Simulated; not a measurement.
Entries from a set of simulations; values are calculated unless marked as measured.

Simulated STM of Mo2NCl2 MXene, 2 layers, AA. The cell holds 10 atoms: 4 Cl, 4 Mo and 2 N. Cell: a = 2.943 Å, b = 2.943 Å, c = 32.995 Å, α = 90.0°, β = 90.0°, γ = 120.0°. Vacuum lies along c. The calculation used plane-wave DFT, PBE-D3(BJ), built-in PAW; Tersoff-Hamann images (and 3 further levels or steps), with cutoff 420 eV, 24×24×1 k-mesh, Fermi-Dirac occupations, smearing width 0.05 eV, surface Mo2NCl2 MXene, 2 layers, AA, biases (-0.8, -2, -3, 0.8, 2, 3) V, heights (3.5) Å in one of its runs. The work function is 4.22 eV and the filled states, sample bias -0.8 V, setpoint the mean density at 3.5 Å are corrugation 0.040 Å, highest over Cl. The filled states, sample bias -2 V, setpoint the mean density at 3.5 Å are corrugation 0.037 Å, highest over Cl and the filled states, sample bias -3 V, setpoint the mean density at 3.5 Å are corrugation 0.046 Å, highest over Cl. The empty states, sample bias +0.8 V, setpoint the mean density at 3.5 Å are corrugation 0.039 Å, highest over Mo and the empty states, sample bias +2 V, setpoint the mean density at 3.5 Å are corrugation 0.042 Å, highest over Mo. The empty states, sample bias +3 V, setpoint the mean density at 3.5 Å are corrugation 0.080 Å, highest over Cl. It took 6 runs, 16 min in all on 4 threads of Arm Neoverse V1, shared host (the runs of this entry). The bright spots lie over Cl in the filled states and over Mo or, by bias and height, over Cl in the empty states, with corrugations from 0.037 to 0.080 Å. Between 3 and 5 Å the density falls as exp(−2κz) with κ from 0.98 to 1.29 Å⁻¹, so the current drops by a factor of 7.0 to 13 per ångström. The program's warnings: xc potential rough in thin density. The first relaxation ran with spin and lost its moment, and the later runs have none; other magnetic states were not tried. Spin-orbit coupling is left out, which matters for the bands of elements this heavy. The MXene's terminations sit over the metal atoms of its far layer; the site over carbon or nitrogen, which some compounds prefer, was not run.

```xyz
10
Lattice="2.9433 0.0000 0.0000 -1.4717 2.5490 0.0000 0.0000 0.0000 32.9951" Properties=species:S:1:pos:R:3
Cl    0.0000    1.6993    8.5000
Mo    1.4717    0.8497   10.3269
N     0.0000    0.0000   11.7216
Mo    0.0000    1.6993   13.1166
Cl    1.4717    0.8497   14.9389
Cl    0.0000    1.6993   18.0562
Mo    1.4717    0.8497   19.8785
N     0.0000    0.0000   21.2735
Mo    0.0000    1.6993   22.6682
Cl    1.4717    0.8497   24.4951
```

[Logs are printed without paths, hosts, clocks, repeated set-up lines and the standing remarks that a program may print on its own settings, such as how far it seeks lower states.]

[Hosts, paths, dates, database ids (printed as entryN), source tags and the programs' standing remarks are cut or masked in the printed files.]
